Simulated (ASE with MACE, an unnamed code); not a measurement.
# Which site? Ti in place of W in Σ17 (530)[001] symmetric tilt boundary in Ta with 14 % W, 2 of 10 solute atoms at the boundaries (72 atoms), part 2 of 3

Aim: make Ti in place of W at several sites of Σ17 (530)[001] symmetric tilt boundary in Ta with 14 % W, 2 of 10 solute atoms at the boundaries (72 atoms), relax each, and compare their energies.

unnamed code; Kohn-Sham DFT, PBE, PAW (set soft_2), plane waves.

The cell: 62 Ta and 10 W. Spin–orbit coupling is left out.

So far. Step 2 (Single point at the start): The r.m.s. force at the start is 0.29 eV/Å. Step 3 (Relaxation): The relaxation converged after 7 steps, 1.79 eV below its start, with a largest force component of 0.030 eV/Å.

## (4) Single point at the relaxed geometry

The electronic structure is read at the final geometry, in a run of its own.

The input, input.yaml:

```yaml
crystal:
  lattice:
    - [6.60282, 0.0, 0.0]
    - [-1.6507, 9.62518, 0.0]
    - [0.0, 0.0, 21.00894]
  atoms:
    - { symbol: Ta, position: [0.14911, 0.79169, 0.00408] }
    - { symbol: Ta, position: [0.35684, 0.54964, 0.01437] }
    - { symbol: Ta, position: [0.09138, 0.31465, 0.05356] }
    - { symbol: Ta, position: [0.29005, 0.07673, 0.06941] }
    - { symbol: Ta, position: [0.45084, 0.84025, 0.1078] }
    - { symbol: Ta, position: [0.1391, 0.60055, 0.12859] }
    [... 60 atom lines left out ...]
    - { symbol: W, position: [0.24358, 0.42619, 0.63302] }
    - { symbol: Ta, position: [0.93243, 0.19097, 0.61011] }
    - { symbol: Ta, position: [0.09903, 0.95482, 0.57133] }
    - { symbol: Ta, position: [0.78932, 0.71563, 0.55574] }
    - { symbol: Ta, position: [0.02536, 0.47736, 0.51865] }
    - { symbol: Ta, position: [0.22684, 0.23607, 0.50508] }
kpoints:
  mp_grid: { grid: [2, 2, 1] }
hamiltonian:
  xc: pbe
scf:
  occupations: { method: fermi_dirac, width: 0.1 }
output:
  forces: true
  stress: true
  populations: true
  dos:
    method: { smearing: { sigma: 0.08 } }
    de: 0.1
    projected:
      site_lists:
        Ta: [Ta]
        W: [W]
        lower_grain: [0, 1, 2, 3, 4, 5, 6, 7, 8, 9, 10, 11, 12, 13, 14, 15, 16, 17, 36, 37, 38, 39, 40, 41, 42, 43, 44, 45, 46, 47, 48, 49, 50, 51, 52, 53]
        upper_grain: [18, 19, 20, 21, 22, 23, 24, 25, 26, 27, 28, 29, 30, 31, 32, 33, 34, 35, 54, 55, 56, 57, 58, 59, 60, 61, 62, 63, 64, 65, 66, 67, 68, 69, 70, 71]
  eigenvalues: true
  write_density: true
  write_potential: true
  volumetric_format: npy
```

The run is started by

```
$ dft run input.yaml --threads 6 --pin off --max-ram 102400MiB --backend cuda --events-out ev --progress --plain --runs-dir out
```

Numbers of over 12 decimals in the logs are rounded to 6 here.

Output:

```text
[...]
GPU FFT provider: cuFFT
GPU libraries: cuBLAS 13.8.2, cuFFT 12.4.0, cuSOLVER 12.3.4
Crystal: 72 atoms, lattice volume = 1335.188 Å³
Basis set: ecut = 420 eV, 26013 PW (Γ), exchange–correlation on 90×144×288 points (8 copies of the dense FFT grid, shifted against one another)
Bands: 568, of which v1, the nominal top of the filled ones, is band 473 counted from 1 (472 counted from 0)
Symmetry: 1 space group operations
[...]
k-points: 4
[...]
GPU buffer pool allocated for 466560 grid points (all kernels)
[...]
SCF iter   1: F=—  HF=-719639.378297 eV  |F-HF|=—  |Δ(HF+E_count)|=         —  Δρ=6.68e-3  dr2=5.91e0  ethr=1.77e-3  ⟨swp⟩=7.5  Hψ=9804  notcnv=0  defer=6
[...]
SCF iter   7: F=-719639.153007 eV  HF=-719639.153007 eV  |F-HF|=2.65e-8  |Δ(HF+E_count)|=   1.96e-7  Δρ=1.62e-6  dr2=5.26e-8  ethr=1.06e-11  ⟨swp⟩=15.5  Hψ=16183  notcnv=0
SCF 1 converged in 7 iterations: F = -719639.153007 eV  dr2 = 5.26e-8
[...]
SCF converged after 7 iterations
Free energy (F): -719639.153007 eV
[...]
Internal energy: -719636.832955 eV  (E = F + TS)
E sigma→0 (E₀):  -719637.992981 eV
Entropy (-TS):   -2.320053 eV (-32.223 meV/atom)
Fermi energy:    18.205313 eV
[...]
--- Forces (eV/Å), atoms counted from 1 ---
  atom   1  Ta    -0.00504110     0.00453526     0.00407756
  atom   2  Ta     0.00463307     0.00955690    -0.00077206
  atom   3  Ta    -0.00505411     0.00414332     0.00611498
  atom   4  Ta    -0.00429254     0.00564545    -0.00548395
  atom   5  Ta     0.00118564    -0.00697690     0.00826532
  atom   6  Ta    -0.00037371     0.00055567     0.00341728
  atom   7  Ta    -0.00096992     0.00287343    -0.00074506
  atom   8  Ta     0.00668942     0.00246156    -0.00240757
  atom   9  Ta    -0.00452887     0.00185775     0.00290393
  atom  10  Ta    -0.00046112    -0.00213938     0.00284907
  atom  11  Ta     0.00087551    -0.00143302    -0.00304317
  atom  12  Ta    -0.00283220    -0.00064551     0.00340056
  atom  13  W     -0.00138478    -0.00053156     0.00692096
  atom  14  Ta     0.00822848     0.00943387    -0.01028100
[...]
atom  71  Ta     0.02084316     0.00450783     0.02473754
  atom  72  Ta     0.00536514    -0.00918349     0.00000713
  max |Σ_I F_I| component: 5.37e-5 eV/Å
--- Stress (GPa, compression-positive) ---
       -5.360480       1.007813       0.010220
        1.007813      -2.084311       0.095099
        0.010220       0.095099      -1.559829
  P = ⅓ Tr σ = -3.0015 GPa (-30.015 kbar)
--- Band table (eV) ---
[...]
--- Löwdin populations: 72 sites ---
  site symbol       q [e]
     0     Ta     12.9377
     1     Ta     12.8845
     2     Ta     12.9633
[...]
71     Ta     12.9532
  spilling = 0.007269 (of n_electrons = 946.000000)
```

Elapsed: 7 s, on 1 × NVIDIA H100 80GB HBM3 with 6 threads of AMD EPYC 7R13 (Zen 3), shared host; peak memory 2.5 GiB; 15 s of CPU time.

That memory is the host's; the program planned 19.6 GiB on the GPU.

The run gave:

- free energy: -719639.1530 eV
- free energy per atom: -9994.9882 eV/atom
- SCF cycles: 7
- pressure: -3.002 GPa
- r.m.s. force component: 0.00805 eV/Å
- longest force: 0.03266 eV/Å
- Fermi energy: 18.21 eV
- levels partly filled by over 2 per cent: 119
- spilling of the projection: 0.007269

Löwdin charges by element (they lack the spilled electrons, 0.096 e an atom on average):

```tsv
element	coordination	atoms	mean charge (e)	spread	least	most
Ta	all	62	0.0891	0.037	0.0225	0.170
W	all	10	0.135	0.0161	0.116	0.167
```

By region:

```tsv
region	atoms	mean length of the force (eV/Å)
lower grain	36	0.01
upper grain	36	0.014
```

States in the cell by windows of 1 eV, zero at the Fermi level; the larger projections on atomic orbitals stand beside the total:

```tsv
from (eV)	to (eV)	total	Ta d	upper grain	lower grain	W d	Ta s
-14	-9	0.0	0.0	0.0	0.0	0.0	0.0
-9	-8	0.3	0.0	0.2	0.1	0.0	0.2
-8	-7	2.6	0.0	1.3	1.3	0.0	2.1
-7	-6	8.2	0.4	4.1	4.0	0.1	6.3
-6	-5	13.3	1.8	6.7	6.6	0.3	9.2
-5	-4	31.1	14.5	16.1	14.8	3.4	10.7
-4	-3	68.5	43.0	34.5	33.7	9.6	12.8
-3	-2	50.6	38.3	25.5	24.5	8.3	2.5
-2	-1	105.3	80.6	51.7	51.7	18.2	2.8
-1	0	93.5	71.7	43.9	45.6	10.2	5.7
0	1	52.8	39.8	24.0	24.5	5.2	2.7
1	2	42.6	32.7	20.3	19.6	5.4	1.4
```

The curve was stored every 0.100 eV, coarse against its broadening of 0.08 eV, so these counts are rough.

The stored curve holds about 373 of the 946 electrons; the rest, give or take the few that broadening carries across the Fermi level, lie in deeper levels below its range.

The levels nearest the highest filled one (over half full), pooled over k-points and spins:

```tsv
level less the highest filled one (eV)	occupation
-0.0483	1.26
-0.0327	1.19
-0.0201	1.12
-0.0142	1.10
-0.0067	1.06
0	1.02
0.0088	0.982
0.0104	0.973
0.0168	0.941
0.0226	0.913
0.0297	0.877
0.0538	0.761
```

Planar average of the electrostatic potential energy along the normal, with the Fermi level as zero, after a running mean with a triangular window 4 Å wide at its base:

```tsv
height (Å)	potential energy (eV)
0.0	-9.14
0.6	-9.51
1.2	-9.86
1.8	-9.97
2.3	-9.96
2.9	-10.00
3.6	-10.05
4.2	-10.03
4.8	-10.04
5.4	-10.10
6.0	-10.14
6.6	-10.06
7.1	-9.94
7.7	-9.87
8.3	-9.78
8.9	-9.49
9.5	-9.10
10.1	-8.86
10.8	-9.18
11.4	-9.58
12.0	-9.88
12.5	-9.98
13.1	-10.07
13.7	-10.20
14.3	-10.25
14.9	-10.23
15.5	-10.23
16.0	-10.26
16.6	-10.22
17.2	-10.08
17.9	-9.96
18.5	-9.99
19.1	-9.86
19.7	-9.51
20.3	-9.11
20.9	-9.08
```

Valence density in the cb plane at fractional x = 0.025, with atoms of Ta and W within 0.2 Å of it. It is the smooth field of the valence electrons, not physical close to the nuclei.

Values in e/Å³, 13 rows by 16 columns, each cell a mean:
```
0.2 0.3 0.6 0.3 0.2 0.3 3.8 3.2 0.3 0.2 0.2 1.5 2.9 0.3 0.3 0.3
0.3 0.8 3.1 0.5 0.3 0.3 1.3 1.1 0.2 0.4 0.2 0.6 1.1 0.3 0.3 0.3
1.0 0.7 2.1 0.4 0.3 0.3 0.3 0.3 0.6 3.1 1.0 0.3 0.3 0.3 0.3 0.3
0.6 0.3 0.3 0.3 0.6 0.8 0.3 0.3 0.8 3.8 1.3 0.2 0.2 1.4 2.1 0.3
0.4 0.3 0.7 0.5 0.8 1.1 0.3 0.3 0.3 0.7 0.3 0.2 0.2 2.5 3.4 0.3
0.4 0.3 1.2 0.7 0.3 0.4 0.2 0.2 0.2 0.2 0.8 1.0 0.2 0.6 0.9 0.3
0.3 0.2 0.3 0.3 0.3 1.1 0.6 0.2 0.2 0.2 2.7 3.3 0.3 0.2 0.3 0.5
0.3 0.5 0.3 0.3 0.3 2.9 1.7 0.2 0.3 0.2 1.5 2.0 0.3 0.2 0.4 3.1
1.4 2.8 0.4 0.3 0.3 0.9 0.6 0.3 1.1 0.3 0.3 0.3 0.2 0.3 0.4 2.8
1.1 2.2 0.3 0.3 0.3 0.2 0.3 1.0 4.1 1.2 0.3 0.3 0.9 1.0 0.3 0.4
0.2 0.3 0.3 2.2 2.0 0.2 0.2 0.6 2.8 0.7 0.2 0.2 1.5 1.6 0.4 0.4
0.1 0.2 0.3 3.0 2.7 0.2 0.3 0.3 0.3 0.2 0.1 0.2 0.4 0.4 0.4 0.7
0.1 0.2 0.2 0.6 0.6 0.2 1.6 1.3 0.2 0.2 0.1 0.4 0.9 0.3 0.3 0.3
```
Columns run along c (16.0 Å, from fractional 0.00 to 0.76 of the cell), rows up along b (9.8 Å). Atoms in or near the plane, at fractional coordinates: Ta at (0.18, 0.13), Ta at (0.40, 0.24), W at (0.32, 0.95), Ta at (0.45, 0.75), Ta at (0.66, 0.66), Ta at (0.52, 0.48).

Electrostatic potential energy in the cb plane at fractional x = 0.025, with atoms of Ta and W within 0.2 Å of it. With pseudopotentials it is smooth inside the atoms' cores, unlike the true potential.

Ten even steps from '0' (-42 eV) to '9' (20 eV), each cell a mean:
```
99999989999999996100159999999986312589999999
99998666899999997200169999999986302589988999
99986423689999998633589999999997545799988998
78886201589999999988899987678999888999999998
56887434689999999999999852136899999999999998
56898777899998899999999730004899999998778999
77899999999976678988889740015899999974235899
88999988899864468998889874357999999861003799
88999876678875568999999998889999999861003799
88899864578987789999999999999888999975336899
88899865579999999999999999997545799998778999
99999987789999877899999999984101489999999999
99999999999998644689999999974000489999999876
99989999999997410479999999985212589999998532
98666899999997421479999999998666899999997400
86313689999998755789987778999999999999998510
85102689999999988999863246899999998889999755
86324799999999999999740004899999986557999988
98767899876679999999740004899999975335899999
99999999731147999999863246899999975336898888
99999998510026999999987778999999987667887667
99999999620037999999999999999999998889987667
99999999864468999866799999999999888999998788
99999999998899998411379999999997645799999999
```
Columns run along c (16.0 Å, from fractional 0.00 to 0.76 of the cell; values clipped at the 3rd and 97th percentile), rows up along b (9.8 Å). Atoms in or near the plane, at fractional coordinates: Ta at (0.18, 0.13), Ta at (0.40, 0.24), W at (0.32, 0.95), Ta at (0.45, 0.75), Ta at (0.66, 0.66), Ta at (0.52, 0.48).

119 levels are partly filled, by over 2 % (on the run's k-points), as in a metal. Mean Löwdin charges: Ta +0.09, W +0.14 e (they miss 0.73 % of the electrons, so they add up to more than the cell's charge). Among metals such projection charges depend strongly on the orbitals used and are no measure of ionicity. Within 0.4 eV of the Fermi level the largest share is Ta d (81 % of the projected weight).

## (5) Ti on a site of W, site W56

The site has 6 bonded neighbours (Ta4W2) at 2.84 Å on average, in the upper grain. The change is made in the relaxed cell and the atoms are relaxed again.

The input, input.yaml:

```yaml
crystal:
  lattice:
    - [6.60282, 0.0, 0.0]
    - [-1.6507, 9.62518, 0.0]
    - [0.0, 0.0, 21.00894]
  atoms:
    [... atom lines 1 to 52 left out ...]
    - { symbol: Ta, position: [0.79268, 0.99369, 0.43606] }
    - { symbol: Ta, position: [0.00128, 0.74614, 0.44823] }
    - { symbol: Ta, position: [0.87931, 0.28299, 0.94658] }
    - { symbol: Ti, position: [0.0931, 0.03501, 0.93126] }
    - { symbol: Ta, position: [0.8533, 0.79331, 0.89697] }
    - { symbol: Ta, position: [0.04628, 0.54641, 0.89063] }
    - { symbol: Ta, position: [0.18951, 0.30834, 0.83911] }
    [... atom lines 60 to 72 left out ...]
kpoints:
  mp_grid: { grid: [2, 2, 1] }
hamiltonian:
  xc: pbe
scf:
  occupations: { method: fermi_dirac, width: 0.1 }
output:
  forces: true
  eigenvalues: true
relax:
  f_tol: 0.05
  max_steps: 90
```

Output:

```text
[...]
GPU FFT provider: cuFFT
GPU libraries: cuBLAS 13.8.2, cuFFT 12.4.0, cuSOLVER 12.3.4
Crystal: 72 atoms, lattice volume = 1335.188 Å³
Basis set: ecut = 420 eV, 26013 PW (Γ), exchange–correlation on 90×144×288 points (8 copies of the dense FFT grid, shifted against one another)
Bands: 567, of which v1, the nominal top of the filled ones, is band 472 counted from 1 (471 counted from 0)
Symmetry: 1 space group operations
[...]
k-points: 4
[...]
GPU buffer pool allocated for 466560 grid points (all kernels)
[...]
SCF iter   1: F=—  HF=-711754.491479 eV  |F-HF|=—  |Δ(HF+E_count)|=         —  Δρ=6.59e-3  dr2=5.38e0  ethr=1.77e-3  ⟨swp⟩=7.8  Hψ=9836  notcnv=0  defer=5
[...]
SCF iter   5: F=—  HF=-711754.280533 eV  |F-HF|=—  |Δ(HF+E_count)|=   1.81e-4  Δρ=3.50e-5  dr2=3.51e-5  ethr=1.07e-7  ⟨swp⟩=2.0  Hψ=3051  notcnv=0  defer=7
SCF iter   6: F=-711754.280526 eV  HF=-711754.280528 eV  |F-HF|=1.92e-6  |Δ(HF+E_count)|=   4.69e-6  Δρ=1.00e-5  dr2=2.85e-6  ethr=3.72e-9  ⟨swp⟩=10.8  Hψ=7540  notcnv=0
SCF 1 converged in 6 iterations: F = -711754.280526 eV  dr2 = 2.85e-6
[...]
relax step   1: F+E_penalty+E_count = -711754.28052637 eV  Δ(F+E_penalty+E_count) = +0.000e0 eV  max|allowed force component| = 3.446e-1 eV/Å  Δτ_max = 0.0000 Å  (6 SCF iters, dr2 threshold 6.25e-5 eV, accepted)
[...]
relax step   2: F+E_penalty+E_count = -711754.21027777 eV  Δ(F+E_penalty+E_count) = +7.025e-2 eV  max|allowed force component| = 6.018e-1 eV/Å  Δτ_max = 0.1036 Å  (6 SCF iters, dr2 threshold 7.42e-6 eV, rejected (line search))
[...]
relax step   3: F+E_penalty+E_count = -711754.33147226 eV  Δ(F+E_penalty+E_count) = -5.095e-2 eV  max|allowed force component| = 1.262e-1 eV/Å  Δτ_max = 0.0510 Å  (7 SCF iters, accepted)
[...]
relax step   4: F+E_penalty+E_count = -711754.34196312 eV  Δ(F+E_penalty+E_count) = -1.049e-2 eV  max|allowed force component| = 4.407e-2 eV/Å  Δτ_max = 0.0619 Å  (6 SCF iters, accepted)
SCF converged after 6 iterations
Free energy (F): -711754.341963 eV
[...]
Internal energy: -711751.939327 eV  (E = F + TS)
E sigma→0 (E₀):  -711753.140645 eV
Entropy (-TS):   -2.402636 eV (-33.370 meV/atom)
Fermi energy:    18.115739 eV
[...]
Σ components = -711754.341963   (vs F -711754.341963, Δ=0.00e0)
--- Forces (eV/Å), atoms counted from 1 ---
  atom   1  Ta     0.02417595    -0.01597994    -0.04406893
  atom   2  Ta    -0.01646973    -0.00956502    -0.00064492
  atom   3  Ta     0.00993742    -0.01181707     0.00481677
  atom   4  Ta    -0.02441710    -0.00057580     0.00039023
[...]
atom  72  Ta     0.00054544    -0.00681383    -0.00643885
  max |Σ_I F_I| component: 1.15e-4 eV/Å
--- Band table (eV) ---
[...]
--- Relaxed structure (4 steps of the walk, 3 accepted, 0 SCFs on fresh bases) ---
  F+E_penalty+E_count = -711754.34196312 eV   max|allowed force component| = 4.407e-2 eV/Å
  atoms:
    - { symbol: Ta, position: [0.145765, 0.788318, 0.00349309] }
    - { symbol: Ta, position: [0.358026, 0.549126, 0.014007] }
    - { symbol: Ta, position: [0.092026, 0.314796, 0.054402] }
    - { symbol: Ta, position: [0.292193, 0.077225, 0.070907] }
[...]
- { symbol: Ta, position: [0.226421, 0.235780, 0.505026] }
```

Wall time 12 s (1 × NVIDIA H100 80GB HBM3 with 6 threads); peak memory 1.6 GiB.

That memory is the host's; the program planned 19.6 GiB on the GPU.

The relaxation converged after 4 steps, 0.0614 eV below its start, with a largest force component of 0.044 eV/Å.

The surroundings of the Ti atom, after relaxation, nearest first, numbered as they follow in the input and with coordinates relative to it.

```tsv
atom	x	y	z	distance (Å)	bonds
Ti56	0.00	0.00	0.00	0.00	15
Ta57	-1.14	-2.37	-0.85	2.76	13
W60	-1.41	0.37	-2.39	2.80	14
Ta19	1.52	2.34	0.25	2.80	12
Ta1	0.81	-2.38	1.42	2.89	12
Ta55	-1.75	2.39	0.22	2.97	12
W24	1.90	0.38	-2.37	3.06	14
Ta4	1.30	0.40	2.84	3.14	14
Ta20	-3.28	0.02	-0.02	3.28	14
Ta59	0.24	2.60	-2.03	3.31	13
Ta20	3.33	0.02	-0.02	3.33	14
Ta21	2.18	-2.41	-0.82	3.35	13
Ta40	-2.06	0.38	2.81	3.50	14
Ta61	0.39	-1.83	-3.03	3.56	14
Ta37	-2.41	-2.37	1.43	3.67	13
Ta3	-0.41	2.68	2.49	3.68	13
```

The column of bonds counts only the pairs Ta-Ta within 3.72 Å, Ta-W within 3.72 Å, Ta-Ti within 3.72 Å, W-W within 3.72 Å, W-Ti within 3.72 Å; other neighbours, such as metal atoms beside each other in a compound, aren't counted, and periodic images can show an atom twice.

The largest move is 0.11 Å, by Ti56.

## (6) Ti on a site of W, site W27

The site has 8 bonded neighbours (Ta7W) at 2.82 Å on average, in the upper grain. 

input.yaml, the sections that differ from step 5:

```yaml
crystal:
  lattice:
    - [6.60282, 0.0, 0.0]
    - [-1.6507, 9.62518, 0.0]
    - [0.0, 0.0, 21.00894]
  atoms:
    [... atom lines 1 to 23 left out ...]
    - { symbol: W, position: [0.38169, 0.07546, 0.8232] }
    - { symbol: Ta, position: [0.59269, 0.84765, 0.79213] }
    - { symbol: Ta, position: [0.2894, 0.6022, 0.77244] }
    - { symbol: Ti, position: [0.46841, 0.37239, 0.7371] }
    - { symbol: Ta, position: [0.6528, 0.13148, 0.715] }
    - { symbol: W, position: [0.34707, 0.89715, 0.68472] }
    - { symbol: Ta, position: [0.53773, 0.66284, 0.66111] }
    [... atom lines 31 to 72 left out ...]
# kpoints, hamiltonian, scf, output, relax: as in step 5
```

Output:

```text
[...]
GPU FFT provider: cuFFT
GPU libraries: cuBLAS 13.8.2, cuFFT 12.4.0, cuSOLVER 12.3.4
Crystal: 72 atoms, lattice volume = 1335.188 Å³
Basis set: ecut = 420 eV, 26013 PW (Γ), exchange–correlation on 90×144×288 points (8 copies of the dense FFT grid, shifted against one another)
Bands: 567, of which v1, the nominal top of the filled ones, is band 472 counted from 1 (471 counted from 0)
Symmetry: 1 space group operations
[...]
k-points: 4
[...]
GPU buffer pool allocated for 466560 grid points (all kernels)
[...]
SCF iter   1: F=—  HF=-711754.012860 eV  |F-HF|=—  |Δ(HF+E_count)|=         —  Δρ=6.74e-3  dr2=5.02e0  ethr=1.77e-3  ⟨swp⟩=8.0  Hψ=9776  notcnv=0  defer=6
[...]
SCF iter   5: F=-711753.762813 eV  HF=-711753.762820 eV  |F-HF|=7.57e-6  |Δ(HF+E_count)|=   6.21e-5  Δρ=2.76e-5  dr2=1.58e-5  ethr=3.91e-8  ⟨swp⟩=2.0  Hψ=3060  notcnv=0  defer=7
SCF iter   6: F=-711753.762818 eV  HF=-711753.762818 eV  |F-HF|=3.51e-7  |Δ(HF+E_count)|=   2.34e-6  Δρ=6.97e-6  dr2=8.64e-7  ethr=1.67e-9  ⟨swp⟩=9.5  Hψ=7520  notcnv=0
SCF 1 converged in 6 iterations: F = -711753.762818 eV  dr2 = 8.64e-7
[...]
relax step   1: F+E_penalty+E_count = -711753.76281762 eV  Δ(F+E_penalty+E_count) = +0.000e0 eV  max|allowed force component| = 4.386e-1 eV/Å  Δτ_max = 0.0000 Å  (6 SCF iters, dr2 threshold 6.25e-5 eV, accepted)
[...]
relax step   2: F+E_penalty+E_count = -711753.50415646 eV  Δ(F+E_penalty+E_count) = +2.587e-1 eV  max|allowed force component| = 9.030e-1 eV/Å  Δτ_max = 0.1944 Å  (6 SCF iters, dr2 threshold 1.20e-5 eV, rejected (line search))
[...]
relax step   3: F+E_penalty+E_count = -711753.83341451 eV  Δ(F+E_penalty+E_count) = -7.060e-2 eV  max|allowed force component| = 7.250e-2 eV/Å  Δτ_max = 0.0717 Å  (7 SCF iters, accepted)
[...]
relax step   4: F+E_penalty+E_count = -711753.83600162 eV  Δ(F+E_penalty+E_count) = -2.587e-3 eV  max|allowed force component| = 2.531e-2 eV/Å  Δτ_max = 0.0082 Å  (6 SCF iters, accepted)
SCF converged after 6 iterations
Free energy (F): -711753.836002 eV
[...]
Internal energy: -711751.441301 eV  (E = F + TS)
E sigma→0 (E₀):  -711752.638651 eV
Entropy (-TS):   -2.394701 eV (-33.260 meV/atom)
Fermi energy:    18.118995 eV
[...]
Σ components = -711753.836002   (vs F -711753.836002, Δ=0.00e0)
--- Forces (eV/Å), atoms counted from 1 ---
  atom   1  Ta    -0.00380761     0.00524012     0.01097534
  atom   2  Ta     0.00545884     0.00619345     0.00677489
  atom   3  Ta    -0.00249819     0.00067274    -0.00870016
  atom   4  Ta    -0.00000198     0.00543036    -0.00543653
[...]
atom  72  Ta     0.00561854    -0.02116239     0.00323655
  max |Σ_I F_I| component: 1.10e-5 eV/Å
--- Band table (eV) ---
[...]
--- Relaxed structure (4 steps of the walk, 3 accepted, 0 SCFs on fresh bases) ---
  F+E_penalty+E_count = -711753.83600162 eV   max|allowed force component| = 2.531e-2 eV/Å
  atoms:
    - { symbol: Ta, position: [0.149077, 0.792616, 0.00457799] }
    - { symbol: Ta, position: [0.356669, 0.550076, 0.014649] }
    - { symbol: Ta, position: [0.089893, 0.315102, 0.053113] }
    - { symbol: Ta, position: [0.289474, 0.077271, 0.069214] }
[...]
- { symbol: Ta, position: [0.228596, 0.234300, 0.504987] }
```

Elapsed: 12 s, on 1 × NVIDIA H100 80GB HBM3 with 6 threads; peak memory 1.6 GiB; 29 s of CPU time.

That memory is the host's; the program planned 19.6 GiB on the GPU.

The relaxation converged after 4 steps, 0.0732 eV below its start, with a largest force component of 0.025 eV/Å.

A closer look about the Ti atom, after relaxation: 14 atoms, nearest first, numbered in the order of the input, with positions taken from that point.

```tsv
atom	x	y	z	distance (Å)
Ti27	0.00	0.00	0.00	0.00
Ta23	1.55	-0.65	2.18	2.75
W67	-1.58	0.54	-2.20	2.76
Ta26	-1.55	2.22	0.82	2.83
Ta31	1.73	0.56	-2.22	2.87
Ta59	-1.74	-0.61	2.20	2.87
Ta64	-1.63	-2.36	-0.40	2.90
Ta28	1.64	-2.35	-0.41	2.90
Ta62	1.73	2.24	0.79	2.94
Ta32	0.04	-1.71	-2.61	3.12
Ta30	-0.01	2.77	-1.53	3.17
Ta63	-3.25	0.01	0.03	3.25
Ta63	3.35	0.01	0.03	3.35
W24	-0.07	-2.86	1.86	3.41
```

The largest move is 0.07 Å, by W67.

[end of part 2 of 3]

[Logs are printed without paths, hosts, clocks, repeated set-up lines and the standing remarks that a program may print on its own settings, such as how far it seeks lower states.]

[Hosts, paths, dates, database ids (printed as entryN), source tags and the programs' standing remarks are cut or masked in the printed files.]
